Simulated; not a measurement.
**What NaSe (Fm-3m) distorts into**

Which phase does NaSe (Fm-3m) fall into along its unstable mode, and how much energy does it gain?

Method: DFT PBEsol, scalar-relativistic, plane waves, PAW; PAW set soft_1.

**1. Set-up**

Symmetry: Fm-3m, No. 225, cubic system. The conventional cell has a = 5.870 Å, b = 5.870 Å, c = 5.870 Å, α = 90.00°, β = 90.00°, γ = 90.00°. Nearest to Na lie 6 Se at 2.94 Å. Nearest to Se lie 6 Na at 2.94 Å. Farther neighbours and most contacts between anions are not listed.

Structure file:

```cif
data_structure
_symmetry_space_group_name_H-M 'P 1'
_symmetry_Int_Tables_number 1
_cell_length_a 4.1508
_cell_length_b 4.1508
_cell_length_c 4.1508
_cell_angle_alpha 60.000
_cell_angle_beta 60.000
_cell_angle_gamma 60.000
_cell_volume 50.57
loop_
_atom_site_label
_atom_site_type_symbol
_atom_site_fract_x
_atom_site_fract_y
_atom_site_fract_z
_atom_site_occupancy
Na1 Na 0.00000 0.00000 0.00000 1
Se2 Se 0.50000 0.50000 0.50000 1
```

**2. Response at finite wavevector**

The cell comes from relaxations at this level that are not shown. Stability and thermal properties need the whole zone. Linear response on a 4×4×4 q mesh gives force constants as far as a supercell of that size would.

The input, input.yaml:

```yaml
crystal:
  lattice:
    - [0.0, 2.9350370986, 2.9350370986]
    - [2.9350370986, 0.0, 2.9350370986]
    - [2.9350370986, 2.9350370986, 0.0]
  atoms:
    - { symbol: Na, position: [0.0, 0.0, 0.0] }
    - { symbol: Se, position: [0.5, 0.5, 0.5], spin: 0.74 }
kpoints:
  mp_grid: { grid: [12, 12, 12] }
hamiltonian:
  xc: pbesol
  pseudopotentials: { kind: paw, paw: { folder: soft_1 }, xc_functional: pbe }
scf:
  occupations: { method: gaussian, width: 0.15 }
output:
  eigenvalues: true
  populations: true
magnetization:
  spin_polarized: true
phonons:
  method: dfpt
  qmesh: [4, 4, 4]
  temperatures: { t_max: 1000, t_step: 50 }
  qpath:
    path:
      - [[0.0, 0.0, 0.0], [0.5, 0.0, 0.5], [0.625, 0.25, 0.625]]
      - [[0.375, 0.375, 0.75], [0.0, 0.0, 0.0], [0.5, 0.5, 0.5], [0.5, 0.25, 0.75], [0.5, 0.0, 0.5]]
    npoints: 10
```

Command:

```bash
$ dft run input.yaml --threads 4 --pin off --max-ram 10240MiB --backend cpu --events-out ev --progress --plain --runs-dir out
```

Numbers of over 12 decimals in the logs are rounded to 6 here.

Log:

```text
Engine: dft, x86_64-unknown-linux-gnu
Pseudopotentials: kind: paw
Pseudopotential: Na, paw, valence charge 9, recommended cutoff 420 eV (normal), soft_1/Na.paw
Pseudopotential: Se, paw, valence charge 16, recommended cutoff 420 eV (normal), soft_1/Se.paw
Functional definition: PBEsol
  exchange = pbesol_x
  correlation = pbesol_c
Crystal: 2 atoms, lattice volume = 50.567 Å³
Basis set: ecut = 420 eV, 965 PW (Γ), exchange–correlation on 60×60×60 points (8 copies of the dense FFT grid, shifted against one another)
Bands: 17, of which v1, the nominal top of the filled ones, is band 13 counted from 1 (12 counted from 0)
Symmetry: 48 space group operations
Space group: Fm-3m (ITA 225), of the structure as read, at distance tolerance 3.7e-5 Å
Magnetic group: BNS 225.116 (UNI 1618), of the structure as read, at distance tolerance 3.7e-5 Å
k-points: 72 of 1728
Non-local potential: Na, projectors of the file, l = 0: 3, l = 1: 2, l = 2: 1
Non-local potential: Se, projectors of the file, l = 0: 2, l = 1: 2, l = 2: 3, l = 3: 1
PAW form: soft (Blöchl's): semilocal exchange-correlation on the pseudo side does not see the compensation charge
PAW frozen core: Na, regenerated for the run's functional, and the local potential with it (the file was generated under x = pbe(κ = 0.804, μ = 0.219515), c = pbe(β = 0.066725))
PAW frozen core: Se, regenerated for the run's functional, and the local potential with it (the file was generated under x = pbe(κ = 0.804, μ = 0.219515), c = pbe(β = 0.066725))
PAW one-centre angular grid: Na, 110 points (default); XC on 64 Gauss nodes
PAW one-centre angular grid: Se, 590 points (default); XC on 64 Gauss nodes
Initial density: superposition of atomic densities (chi_scale 0.1, normalization cell, long waves kept (reshape's long-wave potential 0.00 eV rms))
Starting moments: Σ|m| = 0.74 μB on 1 of 2 sites
Initial wavefunctions: pseudopotential atomic-orbital guess
Functional: x = pbesol(κ = 0.804, μ = 0.123457), c = pbesol(β = 0.046)
SCF 1 converged in 19 iterations: F = -6900.837769 eV  dr2 = 7.03e-10
  greatest PAW one-centre occupation: 1.000 electrons in one spin orbital (limit 2), on the Se atom at site 1 (counted from 0), in its partial waves of l = 2
a single point of the input's cell can leave the moments in the input for a lower state (scf.lower_state_search): this run first made a single point of its cell. This run's own SCFs start from the density of the state that the single point found, with the moments in the input. The single point stayed on the moments in the input.
Initial density: read from a saved state, or passed on in memory by an earlier SCF of this step, an earlier step, the calling program or the single point that the run made first
Stability of the state it starts from, as read at its close in the collinear treatment: not read negative (Ritz values of 1 − χ₀K, real part plus size of imaginary part, from 0.55 to 0.89, by its mixing steps under the symmetry group of the SCF that read it); its run was given moments
Starting moments: Σ|m| = 0.74 μB on 1 of 2 sites; this step starts from the density that it was given
iter 1 solved again at ethr=1.27e-6 eV; its pass at ethr=3.10e-3 eV (dr2=3.17e-4 eV) is discarded
SCF iter   1: F=—  HF=-6900.837769 eV  |F-HF|=—  |Δ(HF+E_count)|=         —  Δρ=9.01e-7 (↑9.01e-7 ↓8.44e-7)  dr2=6.98e-10  dr2_m=9.77e-11  M=0.914 μB ∫|m|=0.932 μB  β_m=0.30  ethr=1.27e-6  ⟨swp⟩=2.9  Hψ=17310  notcnv=0
eigensolver tolerance schedule: the retry pair's looser diagonalisation over-reported the residual by 454687.19 of it (diagonalisation noise at an unbounded share of the residual, at the tolerance the schedule requests for it); recorded, not acted on — ethr = c·dr2/N_el stays at c = 1.0e-1
preconditioner: auto → Kerker (q_TF=auto, 2.426 Å⁻¹)  [metal: Δε(μ)=0.018 eV  Ē_g=11.187 eV  σ=0.150 eV  W_gap=0.07  n_scr=14 (ndim 8)  ℏωp=13.8 eV  f_vac=0.008  D(μ)=2.07/eV (n_scr^D=14)]
spin=Collinear: Kerker preconditioning applied to the charge; magnetization (m = ρ↑ − ρ↓) channel mixes plain (no charge-response kernel on spin).
SCF iter   2: F=—  HF=-6900.837769 eV  |F-HF|=—  |Δ(HF+E_count)|=   3.46e-7  Δρ=6.30e-7 (↑4.10e-7 ↓6.30e-7)  dr2=4.64e-10  dr2_m=5.89e-11  M=0.914 μB ∫|m|=0.932 μB  β_m=0.42  ethr=2.79e-12  ⟨swp⟩=4.0  Hψ=6522  notcnv=0
SCF iter   3: F=—  HF=-6900.837769 eV  |F-HF|=—  |Δ(HF+E_count)|=  3.64e-12  Δρ=4.71e-7 (↑2.99e-7 ↓4.71e-7)  dr2=2.25e-10  dr2_m=4.06e-11  M=0.914 μB ∫|m|=0.932 μB  β_m=0.71  ethr=1.85e-12  ⟨swp⟩=2.0  Hψ=4070  notcnv=0
SCF iter   4: F=—  HF=-6900.837769 eV  |F-HF|=—  |Δ(HF+E_count)|=  9.55e-11  Δρ=2.18e-7 (↑1.48e-7 ↓2.18e-7)  dr2=4.14e-11  dr2_m=1.05e-11  M=0.914 μB ∫|m|=0.932 μB  β_m=0.81  ethr=1.00e-12  ⟨swp⟩=2.5  Hψ=3306  notcnv=0
SCF iter   5: F=-6900.837769 eV  HF=-6900.837769 eV  |F-HF|=4.55e-12  |Δ(HF+E_count)|=  3.18e-11  Δρ=4.71e-8 (↑4.71e-8 ↓4.18e-8)  dr2=1.95e-12  dr2_m=5.61e-13  M=0.914 μB ∫|m|=0.932 μB  ethr=1.00e-12  ⟨swp⟩=3.9  Hψ=10284  notcnv=0
SCF 2 converged in 5 iterations: F = -6900.837769 eV  dr2 = 1.95e-12
iter 1 solved again at ethr=1.27e-6 eV; its pass at ethr=3.10e-3 eV (dr2=3.18e-4 eV) is discarded
SCF iter   1: F=—  HF=-6900.837769 eV  |F-HF|=—  |Δ(HF+E_count)|=         —  Δρ=5.62e-7 (↑5.62e-7 ↓4.74e-7)  dr2=3.90e-10  dr2_m=3.49e-11  M=0.914 μB ∫|m|=0.932 μB  β_m=0.30  ethr=1.27e-6  ⟨swp⟩=2.9  Hψ=17310  notcnv=0
eigensolver tolerance schedule: the retry pair's looser diagonalisation over-reported the residual by 815739.68 of it (diagonalisation noise at an unbounded share of the residual, at the tolerance the schedule requests for it); recorded, not acted on — ethr = c·dr2/N_el stays at c = 1.0e-1
spin=Collinear: Kerker preconditioning applied to the charge; magnetization (m = ρ↑ − ρ↓) channel mixes plain (no charge-response kernel on spin).
SCF iter   2: F=—  HF=-6900.837769 eV  |F-HF|=—  |Δ(HF+E_count)|=   2.17e-9  Δρ=1.51e-7 (↑1.44e-7 ↓1.51e-7)  dr2=1.89e-11  dr2_m=3.62e-12  M=0.914 μB ∫|m|=0.932 μB  β_m=0.27  ethr=1.56e-12  ⟨swp⟩=4.0  Hψ=6613  notcnv=0
SCF iter   3: F=—  HF=-6900.837769 eV  |F-HF|=—  |Δ(HF+E_count)|=  3.64e-12  Δρ=1.19e-7 (↑1.08e-7 ↓1.19e-7)  dr2=1.13e-11  dr2_m=2.24e-12  M=0.914 μB ∫|m|=0.932 μB  β_m=0.63  ethr=1.00e-12  ⟨swp⟩=3.5  Hψ=7235  notcnv=0
SCF iter   4: F=-6900.837769 eV  HF=-6900.837769 eV  |F-HF|=9.09e-13  |Δ(HF+E_count)|=  1.82e-12  Δρ=6.17e-8 (↑5.17e-8 ↓6.17e-8)  dr2=3.59e-12  dr2_m=5.71e-13  M=0.914 μB ∫|m|=0.932 μB  ethr=1.00e-12  ⟨swp⟩=2.0  Hψ=4822  notcnv=0
SCF 3 converged in 4 iterations: F = -6900.837769 eV  dr2 = 3.59e-12
phonons: the bands overlap, so this run is a metal and interpolates without the dipole-dipole term. If the crystal is really an insulator or semiconductor, its LO-TO splitting is missing
NSCF: frozen V_eff on 72 k-points
NSCF: frozen V_eff on 163 k-points
DFPT response loops at q = (0, 0, 0) (fractional): preconditioner auto → Kerker (q_TF=auto, 2.426 Å⁻¹) (partly filled bands, converged f_vac=0.008); β = 1.00, the filter's whole step (`scf.mixing.beta` (0.30) is not read by the response loops under this deck's `scf.mixing.preconditioner`; to damp them name `kerker` or `kerker_dos`, under which they read `scf.mixing.beta`, and type it under 1.00, their step now; both keys bind the ground state too); Broyden in place of MSR1
NSCF: frozen V_eff on 1872 k-points
DFPT response loops at q = (0, 0, 0.25) (fractional): mixed as the last ones told, above
NSCF: frozen V_eff on 952 k-points
DFPT response loops at q = (0, 0, -0.5) (fractional): mixed as the last ones told, above
NSCF: frozen V_eff on 1020 k-points
DFPT response loops at q = (0, 0.25, 0.25) (fractional): mixed as the last ones told, above
NSCF: frozen V_eff on 3456 k-points
DFPT response loops at q = (0, 0.25, -0.5) (fractional): mixed as the last ones told, above
NSCF: frozen V_eff on 1872 k-points
DFPT response loops at q = (0, 0.25, -0.25) (fractional): mixed as the last ones told, above
NSCF: frozen V_eff on 560 k-points
DFPT response loops at q = (0, -0.5, -0.5) (fractional): mixed as the last ones told, above
NSCF: frozen V_eff on 1020 k-points
DFPT response loops at q = (0.25, -0.5, -0.25) (fractional): mixed as the last ones told, above
SCF converged after 5 iterations
Magnetization: 0.9142 μB (12.9571 up, 12.0429 down)
Absolute magnetization: 0.9188 μB (∫|ρ↑−ρ↓|, with the PAW one-centre terms)
Spin contamination: 0.0015 ħ² per cell (⟨S²⟩ above its minimum at these occupations)
Per-site moments (μB) at R_I (Å): [(0.017678, 1.210703), (0.674833, 1.210703)]
Free energy (F): -6900.837769 eV
Harris-Foulkes:  -6900.837769 eV  (|F-HF|=4.55e-12)
Internal energy: -6900.814453 eV  (E = F + TS)
E sigma→0 (E₀):  -6900.826111 eV
Entropy (-TS):   -0.023316 eV (-11.658 meV/atom)
Fermi energy:    3.433265 eV
--- Per-component energies (eV) ---
  E_band       = -637.611856
  E_kinetic    = 223.670363
  E_local      = -4199.567002  (includes V_loc(G=0)·N_el)
  E_nonlocal   = -73.537016
  E_hartree    = 1917.973087
  E_xc         = -120.180921
  E_vxc        = -136.372269  (∫ρ·V_xc dr)
  E_paw        = -2370.187930  (= ΣΔE_a)
  E_vpaw       = -287.751735  (= ΣTr[D̂ρ^β])
  E_aug_tail   = -0.000351  (compensation charges beyond the density's cutoff)
  E_ewald      = -2280.047829
  E_core_change = 1.063146  (= ΣΔE_core)
  E_smearing   = -0.023316  (= −TS)
  E_closure    = 0.000000  (closes the sum)
  Σ components = -6900.837769   (vs F -6900.837769, Δ=0.00e0)
--- Band table (eV; the first three rows and the last of 144) ---
  k-point 0 ↑: bands = [... 9 lower, -8.5048, 3.5170, 3.5170, 3.5170, 7.2507, 11.9740, 11.9740, 11.9740]
  k-point 1 ↑: bands = [... 9 lower, -8.4735, 3.2076, 3.4869, 3.4869, 7.5731, 11.7137, 12.0798, 12.0798]
  k-point 2 ↑: bands = [... 9 lower, -8.3860, 2.5299, 3.4071, 3.4071, 8.2188, 11.4008, 12.2798, 12.2798]
  k-point 71 ↓: bands = [... 9 lower, -7.1514, 2.1830, 2.1830, 2.8806, 10.5271, 11.6906, 11.6906, 12.6296]
--- Phonons (Γ-DFPT): 2 representative perturbations + reference (Σ response iterations 6) ---
  ASR residual: 5.481e-5 → 0.000e0 eV/Å²; symmetrization residual: 2.493e-7 eV/Å²
  ASR residual per site (eV/Å²): 5.48e-5 1.97e-6
  Γ frequencies (cm⁻¹): 0.00 0.00 0.00 171.06 171.06 171.06
--- Phonons (arbitrary-q DFPT): 8 irreducible q on the 4×4×4 mesh ---
  q = [0.0000, 0.0000, 0.0000] (star 1, of the zone-centre solve; hermiticity 2.60e-7, symmetrization 8.37e-12): -0.00 0.00 0.00 171.06 171.06 171.06
  q = [0.0000, 0.0000, 0.2500] (star 8, 2 solved perturbations on 936 of 1728 k-point pairs; hermiticity 1.56e-7, symmetrization 1.37e-11): 41.94 45.49 45.49 159.42 160.52 160.52
  q = [0.0000, 0.0000, -0.5000] (star 4, 2 solved perturbations on 476 of 1728 k-point pairs; hermiticity 6.25e-13, symmetrization 2.47e-11): 72.68 72.68 75.02 145.55 145.55 146.03
  q = [0.0000, 0.2500, 0.2500] (star 6, 4 solved perturbations in 1608 linear systems a pass and spin channel, the states on 510 of 1728 k-point pairs; hermiticity 1.46e-6, symmetrization 1.34e-12): -39.21 -39.21 65.93 149.41 173.91 173.91
  q = [0.0000, 0.2500, -0.5000] (star 24, 4 solved perturbations in 5328 linear systems a pass and spin channel, the states on 1728 of 1728 k-point pairs; hermiticity 2.97e-6, symmetrization 6.63e-12): -34.05 28.59 37.42 162.69 164.77 170.00
  q = [0.0000, 0.2500, -0.2500] (star 12, 4 solved perturbations in 2892 linear systems a pass and spin channel, the states on 936 of 1728 k-point pairs; hermiticity 1.95e-6, symmetrization 1.31e-11): -54.48 67.77 68.11 146.13 147.50 177.04
  q = [0.0000, -0.5000, -0.5000] (star 3, 4 solved perturbations in 886 linear systems a pass and spin channel, the states on 280 of 1728 k-point pairs; hermiticity 9.34e-7, symmetrization 2.24e-12): -32.13 -32.13 -30.23 176.19 176.19 183.27
  q = [0.2500, -0.5000, -0.2500] (star 6, 4 solved perturbations in 1544 linear systems a pass and spin channel, the states on 510 of 1728 k-point pairs; hermiticity 1.61e-6, symmetrization 2.84e-12): -45.21 -45.21 44.80 147.34 179.56 179.56
  sum rule: each row above includes the acoustic sum rule's correction from the zone centre's row sums; it moved no ω² by more than (0.81 cm⁻¹)²
  mesh force constants: q→R imaginary residual 7.91e-18; ASR residual 5.481e-5 → 0.000e0 eV/Å²; symmetrization residual 2.442e-15 eV/Å²
  interpolated dispersion: 62 rows × 6 modes
  density of states and harmonic sums: on the 20×20×20 q-mesh, interpolated from the force constants of a 4×4×4 supercell (no non-analytic term)
  largest difference from the sums on the solved wave vectors: F 1.78e-2 eV, S 2.71e-5 and C_V 9.30e-6 eV/K
  zero-point energy: 0.035678 eV/cell   skipped modes (ω ≤ 0): 321, of them read as no rigid motion or as one in doubt: 318 (1.233e0 modes/cell left out, lowest -54.48 cm⁻¹)   left out of the sums: 2.05e-1 of the cell's modes: C_V's classical limit lies that fraction below 3 k_B per atom; for a crystal, a wire or a layer, F and S can be off by more, and a phonons.interpolated_qmesh denser along its periods is the remedy for the sampling
--- Löwdin populations: 2 sites ---
  site symbol       q [e]    m [muB]
     0     Na      8.3866    -0.0148
     1     Se     16.5729     0.9301
  spilling = 0.001619 (of n_electrons = 25.000000)
```

The job ended after 6.4 min (4 threads of Intel Xeon Platinum 8375C at 2.90GHz (Ice Lake), shared host; peak memory 5.7 GiB; 25 min of CPU time).

The column dr2 measures how far the density is from self-consistency, as an energy; F and HF (Harris–Foulkes) agree once it is small.

Numbers from this step:

| Item | Value |
| --- | --- |
| magnetization | 0.9142 μB |
| absolute magnetization | 0.9188 μB |
| site moments | 0.01768, 0.6748 μB |
| volume per atom | 25.28 Å³ |
| gap on the k-mesh | 0 eV |
| sum-rule residual before enforcement | 5.48e-5 eV/Å² |
| lowest frequency on the path | -54.83 cm⁻¹ |
| point group | m-3m |
| highest frequency on the path or at a solved wavevector | 183.3 cm⁻¹ |
| highest optical mode at the zone centre (no LO-TO term) | 171.1 cm⁻¹ |
| lowest optical zone-centre mode | 171.1 cm⁻¹ |
| lowest mode on the q mesh (acoustic modes at Γ apart) | -54.48 cm⁻¹ |

Frequencies (cm⁻¹) solved at each irreducible wavevector; negative means imaginary. Frequencies by wavevector, by row:

| q in reciprocal lattice units | star | mode 1 | mode 2 | mode 3 | mode 4 | mode 5 | mode 6 |
| --- | --- | --- | --- | --- | --- | --- | --- |
| 0 0 0 | 1 | 0 | 0 | 0 | 171.1 | 171.1 | 171.1 |
| 0 0 0.25 | 8 | 41.9 | 45.5 | 45.5 | 159.4 | 160.5 | 160.5 |
| 0 0 -0.5 | 4 | 72.7 | 72.7 | 75 | 145.6 | 145.6 | 146 |
| 0 0.25 0.25 | 6 | -39.2 | -39.2 | 65.9 | 149.4 | 173.9 | 173.9 |
| 0 0.25 -0.5 | 24 | -34 | 28.6 | 37.4 | 162.7 | 164.8 | 170 |
| 0 0.25 -0.25 | 12 | -54.5 | 67.8 | 68.1 | 146.1 | 147.5 | 177 |
| 0 -0.5 -0.5 | 3 | -32.1 | -32.1 | -30.2 | 176.2 | 176.2 | 183.3 |
| 0.25 -0.5 -0.25 | 6 | -45.2 | -45.2 | 44.8 | 147.3 | 179.6 | 179.6 |

Interpolated from a 4×4×4 q mesh. The phonon branches at the labelled points (cm⁻¹):

| point | branch 1 | branch 2 | branch 3 | branch 4 | branch 5 | branch 6 |
| --- | --- | --- | --- | --- | --- | --- |
| Γ | 0 | 0 | 0 | 171 | 171 | 171 |
| halfway | -39 | -39 | 66 | 149 | 174 | 174 |
| X | -32 | -32 | -30 | 176 | 176 | 183 |
| halfway | -36 | -32 | -25 | 173 | 173 | 183 |
| U | -46 | -14 | 26 | 164 | 166 | 181 |
| jump to K | -46 | -14 | 26 | 164 | 166 | 181 |
| halfway | -49 | 66 | 67 | 149 | 150 | 175 |
| Γ | 0 | 0 | 0 | 171 | 171 | 171 |
| halfway | 42 | 46 | 46 | 159 | 160 | 160 |
| L | 73 | 73 | 75 | 146 | 146 | 146 |
| halfway | -27 | 33 | 63 | 146 | 166 | 168 |
| W | -45 | -45 | 45 | 147 | 180 | 180 |
| halfway | -39 | -38 | 12 | 164 | 177 | 182 |
| X | -32 | -32 | -30 | 176 | 176 | 183 |

The phonon branches as a text plot (rows in cm⁻¹):

```
    178 |      *******************                      *********
    168 |******  *     ****       **********          **      *
    158 |  *    *          *     ***       ***      **      **
    149 |   ****            *****             **************
    139 |
    129 |
    119 |
    109 |
     99 |
     89 |
     79 |                                        *
     69 |    ***             ****              *******
     59 |   *               *    *            *    ** **
     49 |       *           *     **        **       *  ***
     39 |  *               *      **       **       *      *
     30 |        *        **        *     **          *     **
     20 | *              *           *   **          *
     10 |                            *  **             *
      0 |*                            **
    -10 | *       **    * *          *
    -20 |  *           * *          *                         *
    -30 |   *       *****         **                  * *      **
    -40 |    *******   ***       *                     *** ****
    -50 |                 *******                        ***
         Γ           X  U|K            Γ         L        W     X
```

Symmetry leaves 8 wavevectors to solve. The lowest mode among them, the acoustic zeros apart, lies at q = (0, 0.25, -0.25) and is imaginary, 54.5i cm⁻¹, so the energy falls along it.

**3. The mode frozen in, largest atomic shift 0 Å**

The mode followed lies at q = (0.25, -0.5, -0.25) with frequency 45.2i cm⁻¹ and is 2-fold degenerate, one of the unstable modes though not the softest. At small amplitude the distorted cell has space group no. 72 by a symmetry search on the positions. The undistorted cell that holds it gives the zero of energy on the same k mesh.

System of this step: NaSe. Symmetry: Fm-3m, No. 225, cubic system. Conventional cell: a = 5.870 Å, b = 5.870 Å, c = 5.870 Å, α = 90.00°, β = 90.00°, γ = 90.00°. Nearest to Na lie 6 Se at 2.94 Å. Nearest to Se lie 6 Na at 2.94 Å. Farther neighbours and most contacts between anions are not listed.

input.yaml, the sections that differ from step 2:

```yaml
crystal:
  lattice:
    - [0.0, 0.0, -5.8700741971]
    - [5.8700741971, 0.0, 0.0]
    - [2.9350370986, -5.8700741971, -2.9350370986]
  atoms:
    - { symbol: Na, position: [0.5, 0.5, 0.0] }
    - { symbol: Na, position: [0.0, 0.0, 0.0] }
    - { symbol: Na, position: [0.25, 0.75, 0.5] }
    - { symbol: Na, position: [0.75, 0.25, 0.5] }
    - { symbol: Se, position: [0.5, 0.0, 0.0], spin: 0.74 }
    - { symbol: Se, position: [0.0, 0.5, 0.0], spin: 0.74 }
    - { symbol: Se, position: [0.25, 0.25, 0.5], spin: 0.74 }
    - { symbol: Se, position: [0.75, 0.75, 0.5], spin: 0.74 }
kpoints:
  mp_grid: { grid: [8, 8, 8] }
output:
  forces: true
  stress: true
  eigenvalues: true
  populations: true
# hamiltonian, scf, magnetization: as in step 2
# phonons: removed
```

Log:

```text
[...]
Crystal: 8 atoms, lattice volume = 202.270 Å³
Basis set: ecut = 420 eV, 3931 PW (Γ), exchange–correlation on 80×80×100 points (8 copies of the dense FFT grid, shifted against one another)
Bands: 62, of which v1, the nominal top of the filled ones, is band 50 counted from 1 (49 counted from 0)
Symmetry: 64 space group operations
[...]
--- Löwdin populations: 8 sites ---
  site symbol       q [e]    m [muB]
     0     Na      8.3865    -0.0147
     1     Na      8.3865    -0.0147
     2     Na      8.3865    -0.0147
     3     Na      8.3865    -0.0147
     4     Se     16.5731     0.9309
     5     Se     16.5731     0.9309
     6     Se     16.5731     0.9309
     7     Se     16.5731     0.9309
  spilling = 0.001619 (of n_electrons = 100.000000)
[key lines of the parts left out:]
SCF converged after 19 iterations
Magnetization: 3.6606 μB (51.8303 up, 48.1697 down)
Free energy (F): -27603.350796 eV
Fermi energy:    3.434836 eV
P = ⅓ Tr σ = -0.0044 GPa (-0.044 kbar)
```

Elapsed: 26 s, on 4 threads; peak memory 1.3 GiB; 99 s of CPU time.

This step gave:

- magnetization: 3.661 μB
- absolute magnetization: 3.678 μB
- site moments: 0.01773, 0.01773, 0.01773, 0.01773, 0.6754, 0.6754, 0.6754, 0.6754 μB
- pressure: -0.004378 GPa
- energy from the undistorted cell: 0 meV/atom

The cell carries a net spin moment of 3.66 μB and an absolute one of 3.68 μB.

[end of part 1 of 3]

[Logs are printed without paths, hosts, clocks, repeated set-up lines and the standing remarks that a program may print on its own settings, such as how far it seeks lower states.]

[Hosts, paths, dates, database ids (printed as entryN), source tags and the programs' standing remarks are cut or masked in the printed files.]
